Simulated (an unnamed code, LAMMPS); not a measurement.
# Charge trapping in glassy 85GeO2-15Al2O3 (mol %) (86 atoms), part 3 of 4

Does an extra electron or hole in glassy 85GeO2-15Al2O3 (mol %) (86 atoms) stay spread out, or do the atoms trap it?

unnamed code; Kohn-Sham DFT, LDA, PAW (set soft_1), plane waves.

The cell: 22 Ge, 8 Al and 56 O. The quench rate of 25 K/ps is orders of magnitude faster than experiment. The network of bonds at the start is that of the classical potential that made the cell. Sampling is at Γ alone, for a cell whose shortest periodic width is 11 Å.

So far. Step 6 (An extra electron, atoms relaxed): The relaxation converged after 3 steps, 0.0348 eV below its start, with a largest force component of 0.033 eV/Å. Step 6 (An extra electron, atoms relaxed): An extra electron, atoms relaxed: the energy stands 5.83 eV above that of the reference. An odd electron should give 1 μB; this run ended with the carrier shared between both spins.

### Step 7. An extra electron, levels at the relaxed geometry

A single point at the new geometry gives levels and spin density.

Input file input.yaml:

```yaml
crystal:
  lattice:
    - [10.61135, 0.0, 0.0]
    - [0.0, 10.61135, 0.0]
    - [0.0, 0.0, 10.61135]
  atoms:
    - { symbol: Ge, position: [0.69517, 0.26204, 0.4332] }
    - { symbol: Ge, position: [0.28756, 0.46953, 0.70531] }
    - { symbol: Ge, position: [0.81395, 0.54795, 0.10609] }
    - { symbol: Ge, position: [0.50957, 0.026, 0.75932] }
    - { symbol: Ge, position: [0.03227, 0.96784, 0.22019] }
    - { symbol: Ge, position: [0.72904, 0.73907, 0.89577] }
    [... 74 atom lines left out ...]
    - { symbol: O, position: [0.38171, 0.14005, 0.00439] }
    - { symbol: O, position: [0.56409, 0.78128, 0.31075] }
    - { symbol: O, position: [0.40894, 0.57635, 0.22513] }
    - { symbol: O, position: [0.44965, 0.02727, 0.36373] }
    - { symbol: O, position: [0.19087, 0.93407, 0.97511] }
    - { symbol: O, position: [0.55274, 0.70592, 0.56351] }
total_charge: -1
kpoints:
  mp_grid: { grid: [1, 1, 1] }
hamiltonian:
  xc: lda
  pseudopotentials: { kind: paw, paw: { folder: soft_1 }, xc_functional: pbe }
scf:
  occupations: { method: fermi_dirac, width: 0.01 }
  lower_state_search: "off"
output:
  forces: true
  stress: true
  populations: intrinsic
  dos:
    method: { smearing: { sigma: 0.1 } }
    de: 0.1
    projected: { site_lists: { Al: [Al], Ge: [Ge], O: [O] } }
  eigenvalues: true
  write_density: true
  write_potential: true
  volumetric_format: npy
magnetization:
  spin_polarized: true
  initial_magnetization: 1
```

The run is started by

```console
> dft run input.yaml --threads 4 --pin off --max-ram 8192MiB --backend cpu --events-out ev --progress --plain --runs-dir out
```

Numbers of over 12 decimals in the logs are rounded to 6 here.

Log:

```text
[...]
Crystal: 86 atoms, lattice volume = 1194.846 Å³
Basis set: ecut = 420 eV, 23439 PW (Γ)
Bands: 421, of which v1, the nominal top of the filled ones, is band 335 counted from 1 (334 counted from 0)
Symmetry: 1 space group operations
[...]
k-points: 1
[...]
Starting moments: Σ|m| = 1 μB on 86 of 86 sites
[...]
SCF iter   1: F=—  HF=-127979.934673 eV  |F-HF|=—  |Δ(HF+E_count)|=         —  Δρ=4.73e-2 (↑4.56e-2 ↓4.73e-2)  dr2=7.48e1  dr2_m=1.66e-2  M=1.000 μB ∫|m|=1.056 μB  β_m=1.00  ethr=3.10e-3  ⟨swp⟩=6.0  Hψ=3402  notcnv=0
[...]
SCF iter  20: F=-127954.721091 eV  HF=-127954.721091 eV  |F-HF|=1.16e-10  |Δ(HF+E_count)|=   1.94e-8  Δρ=1.44e-7 (↑1.44e-7 ↓1.38e-7)  dr2=8.86e-10  dr2_m=4.54e-11  M=-0.001 μB ∫|m|=0.001 μB  ethr=1.00e-12  ⟨swp⟩=5.0  Hψ=4688  notcnv=0
[...]
SCF 1 converged in 20 iterations: F = -127954.721091 eV  dr2 = 8.86e-10
[...]
SCF converged after 20 iterations
Magnetization: -0.0011 μB (334.4995 up, 334.5005 down)
Absolute magnetization: 0.0011 μB (∫|ρ↑−ρ↓|, with the PAW one-centre terms)
[...]
Per-site moments (μB) at R_I (Å): [(-3.4548348108450215e-6, 0.704375), (-2.252110749204765e-6, 0.716054), (-5.975655659816163e-6, 0.710487), (-8.584180569602237e-6, 0.704775), (-2.4211845239579655e-6, 0.701109), [...]
Free energy (F): -127954.721091 eV
[...]
Internal energy: -127954.707228 eV  (E = F + TS)
E sigma→0 (E₀):  -127954.714160 eV
Entropy (-TS):   -0.013863 eV (-0.161 meV/atom)
Fermi energy:    5.834251 eV
[...]
--- Forces (eV/Å), atoms counted from 1 ---
  atom   1  Ge     0.01578392     0.00031189    -0.01099707
  atom   2  Ge     0.00278273     0.00802875     0.00002499
  atom   3  Ge     0.01349932     0.01334461     0.01334386
  atom   4  Ge    -0.00958060     0.00759926    -0.00638026
  atom   5  Ge     0.01365906     0.00865670     0.00100805
  atom   6  Ge    -0.00123323     0.00109996    -0.00401975
  atom   7  Ge     0.00511230     0.00621202    -0.00176911
  atom   8  Ge     0.00003248    -0.00087504     0.00632669
  atom   9  Ge     0.00078549     0.01705312     0.02055754
  atom  10  Ge     0.00551500    -0.00498562     0.00506890
  atom  11  Ge     0.02111159    -0.01279567    -0.00778689
  atom  12  Ge    -0.01391426     0.00167955     0.00259931
  atom  13  Ge    -0.00450251     0.00100390    -0.00977312
  atom  14  Ge    -0.00963151     0.01245020     0.00596554
[...]
atom  85  O      0.00094049     0.00617793     0.02133377
  atom  86  O      0.00981572     0.01808242     0.00505449
  max |Σ_I F_I| component: 1.59e-4 eV/Å
--- Stress (GPa, compression-positive) ---
       -3.682903       0.038347      -1.677368
        0.038347      -3.995549      -0.849208
       -1.677368      -0.849208      -2.283283
  P = ⅓ Tr σ = -3.3206 GPa (-33.206 kbar)
--- Band table (eV) ---
[...]
--- intrinsic populations: 86 sites ---
  site symbol       q [e]    m [muB]
     0     Ge     12.5764    -0.0000
     1     Ge     12.5585    -0.0000
     2     Ge     12.5847    -0.0000
[...]
85      O      6.8056    -0.0000
  spilling = 0.000000 (of n_electrons = 669.000000)
```

Elapsed: 72 s, on 4 threads of Arm Neoverse V2, shared host; peak memory 2.6 GiB; 4.7 min of CPU time.

An extra electron, levels at the relaxed geometry: the energy stands 5.83 eV above that of the reference. An odd electron should give 1 μB; this run ended with the carrier shared between both spins.

The levels nearest the highest filled one (over half full), pooled over k-points and spins:

```
level less the highest filled one (eV)  occupation
                                 -2.25           1
                                 -2.25           1
                                     0       0.501
                                     0       0.499
                                  1.35           0
                                  1.35           0
                                  1.54           0
                                  1.54           0
```

### Step 8. Neutral at the geometry of the electron

The neutral cell at the new geometry gives the energy of that geometry without the charge.

input.yaml, the sections that differ from step 7:

```yaml
crystal:
  lattice:
    - [10.61135, 0.0, 0.0]
    - [0.0, 10.61135, 0.0]
    - [0.0, 0.0, 10.61135]
  atoms:
    [... the 86 atom lines of step 7 ...]
scf:
  occupations: { method: fixed }
output:
  forces: true
  stress: true
  populations: intrinsic
  dos:
    method: { smearing: { sigma: 0.1 } }
    de: 0.1
    projected: { site_lists: { Al: [Al], Ge: [Ge], O: [O] } }
  eigenvalues: true
# kpoints, hamiltonian: as in step 7
# total_charge: removed
# magnetization: removed
```

Log:

```text
[...]
Crystal: 86 atoms, lattice volume = 1194.846 Å³
Basis set: ecut = 420 eV, 23439 PW (Γ)
Bands: 420, of which v1, the nominal top of the filled ones, is band 334 counted from 1 (333 counted from 0)
Symmetry: 1 space group operations
[...]
k-points: 1
[...]
SCF iter   1: F=—  HF=-127988.733475 eV  |F-HF|=—  |Δ(HF+E_count)|=         —  Δρ=9.71e-2  dr2=8.10e1  ethr=3.10e-3  ⟨swp⟩=5.0  Hψ=1404  notcnv=0  defer=83
[...]
SCF iter  12: F=-127960.520327 eV  HF=-127960.520327 eV  |F-HF|=5.41e-8  |Δ(HF+E_count)|=   1.29e-7  Δρ=1.93e-6  dr2=5.93e-8  ethr=1.50e-11  ⟨swp⟩=12.0  Hψ=2617  notcnv=0
SCF 1 converged in 12 iterations: F = -127960.520327 eV  dr2 = 5.93e-8
[...]
SCF converged after 12 iterations
Free energy (F): -127960.520327 eV
[...]
Internal energy: -127960.520327 eV  (E = F + TS)
E sigma→0 (E₀):  -127960.520327 eV
Fermi energy:    3.635968 eV
[...]
--- Forces (eV/Å), atoms counted from 1 ---
  atom   1  Ge     0.07443013    -0.06977930    -0.09419383
  atom   2  Ge    -0.04172514    -0.01408835    -0.06815953
  atom   3  Ge     0.02302448    -0.00434932     0.13423046
  atom   4  Ge    -0.06449858     0.06061581    -0.19427021
  atom   5  Ge     0.04009433    -0.01225396     0.06446044
  atom   6  Ge     0.09194637     0.06837050     0.03305875
  atom   7  Ge     0.07625782     0.00451682     0.08460162
  atom   8  Ge     0.02706148    -0.03900942    -0.14733880
  atom   9  Ge     0.09183835     0.05692603     0.00266364
  atom  10  Ge     0.03447459    -0.02373008     0.03092066
  atom  11  Ge     0.09567166    -0.06360162     0.06616558
  atom  12  Ge     0.01422212     0.02413233     0.20478309
  atom  13  Ge     0.01794172     0.02725105    -0.05928421
  atom  14  Ge    -0.17666330    -0.11445691    -0.06339012
[...]
atom  85  O      0.06083964    -0.01237679     0.00144435
  atom  86  O      0.13056049     0.09585418     0.06028093
  max |Σ_I F_I| component: 1.30e-4 eV/Å
--- Stress (GPa, compression-positive) ---
       -4.374921       0.016796      -1.803431
        0.016796      -4.810876      -0.859603
       -1.803431      -0.859603      -2.963175
  P = ⅓ Tr σ = -4.0497 GPa (-40.497 kbar)
--- Band table (eV) ---
[...]
--- intrinsic populations: 86 sites ---
  site symbol       q [e]
     0     Ge     12.5560
     1     Ge     12.5430
     2     Ge     12.5586
[...]
85      O      6.8009
  spilling = 0.000000 (of n_electrons = 668.000000)
```

The job ended after 21 s (4 threads; peak memory 1.5 GiB; 78 s of CPU time).

Neutral at the geometry of the electron: the energy stands 0.0331 eV above that of the reference.

### Step 9. An extra hole, atoms held

The electron count changes by one with the atoms held: a vertical process, on a uniform background, with spin and a narrow Fermi–Dirac smearing. Its energy against the neutral cell hangs on the program's zero of potential.

Changes to input.yaml since step 8:

```diff
@@ -6,3 +6,4 @@
   atoms:
-    [... the 86 atom lines of step 7 ...]
+    [... the 86 atom lines of step 4 ...]
+total_charge: 1
 kpoints:
@@ -13,3 +14,4 @@
 scf:
-  occupations: { method: fixed }
+  occupations: { method: fermi_dirac, width: 0.01 }
+  lower_state_search: "off"
 output:
@@ -23 +25,7 @@
   eigenvalues: true
+  write_density: true
+  write_potential: true
+  volumetric_format: npy
+magnetization:
+  spin_polarized: true
+  initial_magnetization: 1
```

Log:

```text
[...]
Crystal: 86 atoms, lattice volume = 1194.846 Å³
Basis set: ecut = 420 eV, 23439 PW (Γ)
Bands: 420, of which v1, the nominal top of the filled ones, is band 334 counted from 1 (333 counted from 0)
Symmetry: 1 space group operations
[...]
k-points: 1
[...]
Starting moments: Σ|m| = 1 μB on 86 of 86 sites
[...]
SCF iter   1: F=—  HF=-127994.484390 eV  |F-HF|=—  |Δ(HF+E_count)|=         —  Δρ=5.11e-2 (↑4.99e-2 ↓5.11e-2)  dr2=8.69e1  dr2_m=3.77e-1  M=1.000 μB ∫|m|=1.063 μB  β_m=1.00  ethr=3.10e-3  ⟨swp⟩=6.0  Hψ=3384  notcnv=0
[...]
SCF iter   2: F=—  HF=-127974.704136 eV  |F-HF|=—  |Δ(HF+E_count)|=         —  Δρ=3.17e-2 (↑2.95e-2 ↓3.17e-2)  dr2=2.91e1  dr2_m=3.63e-1  M=0.698 μB ∫|m|=0.850 μB  β_m=0.30  ethr=3.10e-3  ⟨swp⟩=2.0  Hψ=1330  notcnv=0  defer=158
[...]
SCF iter  13: F=—  HF=-127963.782431 eV  |F-HF|=—  |Δ(HF+E_count)|=   1.79e-3  Δρ=1.20e-3 (↑5.83e-4 ↓1.20e-3)  dr2=4.12e-2  dr2_m=2.73e-3  M=0.974 μB ∫|m|=1.046 μB  β_m=0.30  ethr=2.41e-5  ⟨swp⟩=2.0  Hψ=974  notcnv=0  defer=158
[...]
SCF iter  15: F=—  HF=-127963.781798 eV  |F-HF|=—  |Δ(HF+E_count)|=   6.57e-3  Δρ=1.60e-3 (↑4.85e-4 ↓1.60e-3)  dr2=7.13e-2  dr2_m=6.14e-3  M=0.991 μB ∫|m|=1.065 μB  β_m=0.13  ethr=6.17e-6  ⟨swp⟩=3.0  Hψ=1049  notcnv=0  defer=158
[...]
SCF iter  33: F=-127963.782332 eV  HF=-127963.782332 eV  |F-HF|=6.71e-8  |Δ(HF+E_count)|=   3.11e-9  Δρ=1.89e-6 (↑1.93e-7 ↓1.89e-6)  dr2=7.63e-8  dr2_m=9.26e-9  M=0.997 μB ∫|m|=1.090 μB  β_m=0.26  ethr=2.77e-12  ⟨swp⟩=6.0  Hψ=3728  notcnv=0  recentre
SCF iter  34: F=-127963.782332 eV  HF=-127963.782332 eV  |F-HF|=2.60e-9  |Δ(HF+E_count)|=   1.73e-9  Δρ=4.21e-7 (↑1.10e-7 ↓4.21e-7)  dr2=3.57e-9  dr2_m=5.63e-10  M=0.997 μB ∫|m|=1.090 μB  ethr=2.77e-12  ⟨swp⟩=6.0  Hψ=3713  notcnv=0
SCF 1 converged in 34 iterations: F = -127963.782332 eV  dr2 = 3.57e-9
[...]
SCF converged after 34 iterations
Magnetization: 0.9974 μB (333.9987 up, 333.0013 down)
Absolute magnetization: 1.0903 μB (∫|ρ↑−ρ↓|, with the PAW one-centre terms)
[...]
Per-site moments (μB) at R_I (Å): [(-1.9114724590877676e-5, 0.702696), (-8.865997289450003e-5, 0.714870), (-2.8323204364882692e-5, 0.707411), (-4.251210376744027e-5, 0.702292), (8.384816758411849e-5, 0.700153), [...]
Free energy (F): -127963.782332 eV
[...]
Internal energy: -127963.768749 eV  (E = F + TS)
E sigma→0 (E₀):  -127963.775540 eV
Entropy (-TS):   -0.013583 eV (-0.158 meV/atom)
Fermi energy:    3.054424 eV
[...]
Σ components = -127963.782332   (vs F -127963.782332, Δ=0.00e0)
--- Forces (eV/Å), atoms counted from 1 ---
  atom   1  Ge     0.16365314     0.03233950     0.04946835
  atom   2  Ge    -0.18846522    -0.12420862    -0.05323228
  atom   3  Ge     0.02416476    -0.07003896     0.07607551
  atom   4  Ge     0.15106408     0.15099387    -0.07768435
[...]
atom  86  O     -0.02284912    -0.01500028    -0.02957498
  max |Σ_I F_I| component: 1.51e-4 eV/Å
--- Stress (GPa, compression-positive) ---
       -3.371518       0.025391      -1.852950
        0.025391      -4.043908      -0.861342
       -1.852950      -0.861342      -1.944558
  P = ⅓ Tr σ = -3.1200 GPa (-31.200 kbar)
--- Band table (eV) ---
[...]
--- intrinsic populations: 86 sites ---
  site symbol       q [e]    m [muB]
     0     Ge     12.5479    -0.0005
     1     Ge     12.5293    -0.0024
     2     Ge     12.5489    -0.0002
[...]
85      O      6.7964     0.0064
  spilling = 0.000000 (of n_electrons = 667.000000)
```

Run time: 85 s. Hardware: 4 threads; peak memory 2.6 GiB.

An extra hole, atoms held: the energy stands 3.23 eV below that of the reference, with a moment of 1.00 μB.

The levels nearest the highest filled one (over half full), pooled over k-points and spins:

```
level less the highest filled one (eV)  occupation
                               -0.0587       0.999
                                -0.043       0.994
                               -0.0329       0.985
                                     0       0.709
                                0.0167       0.314
                                  2.84           0
                                  2.84           0
                                  4.19           0
```

Spin density in the ac plane at fractional y = 0.487, with atoms of Ge and Al and O within 0.2 Å of it.

Ten even steps from '0' (0.000 e/Å³) to '9' (0.073 e/Å³), each cell a mean:
```
110000000000000000000000000000
110000000000000000000000000000
000000000001210000000000000000
000000000016920000000000000000
000000000002840000000000000000
000000000001420000000000000100
000000000000000000000000000000
000000000000000000000000000000
000000000001000000000000000000
000000000014200000000000000000
000000000034000000000000000000
000000000022000000000000000000
000000000000000000000000000000
000000000000000012100000000000
000000000000000049400000000000
000000000000000013100000000000
000000000000000000000000000000
000000000000000000000000000000
000000000000000000000000000000
000000000000000000000000000000
000000000000000000000000000000
000000000000000000000000000000
000000000000000000000000000000
000000000000000000000000000000
```
Columns run along a (10.6 Å), rows up along c (10.6 Å). Atoms in or near the plane, at fractional coordinates: Ge at (0.29, 0.71), Ge at (0.79, 0.62), Al at (0.57, 0.82), O at (0.04, 0.95), O at (0.37, 0.57), O at (0.41, 0.82), O at (0.63, 0.67), O at (0.90, 0.74).

### Step 10. An extra hole, atoms relaxed

The atoms now respond to the charge; the energy gained comes from screening by the atoms, from trapping if the charge localises, and from any strain left in the reference.

Input and log are left out; they have the form of those shown for this kind of step.

It took 4.1 min on 4 threads of Arm Neoverse V2, shared host; peak memory 2.6 GiB.

The relaxation converged after 7 steps, 0.144 eV below its start, with a largest force component of 0.025 eV/Å.

An extra hole, atoms relaxed: the energy stands 3.37 eV below that of the reference, with a moment of 0.99 μB.

[end of part 3 of 4]

[Logs are printed without paths, hosts, clocks, repeated set-up lines and the standing remarks that a program may print on its own settings, such as how far it seeks lower states.]

[Hosts, paths, dates, database ids (printed as entryN), source tags and the programs' standing remarks are cut or masked in the printed files.]
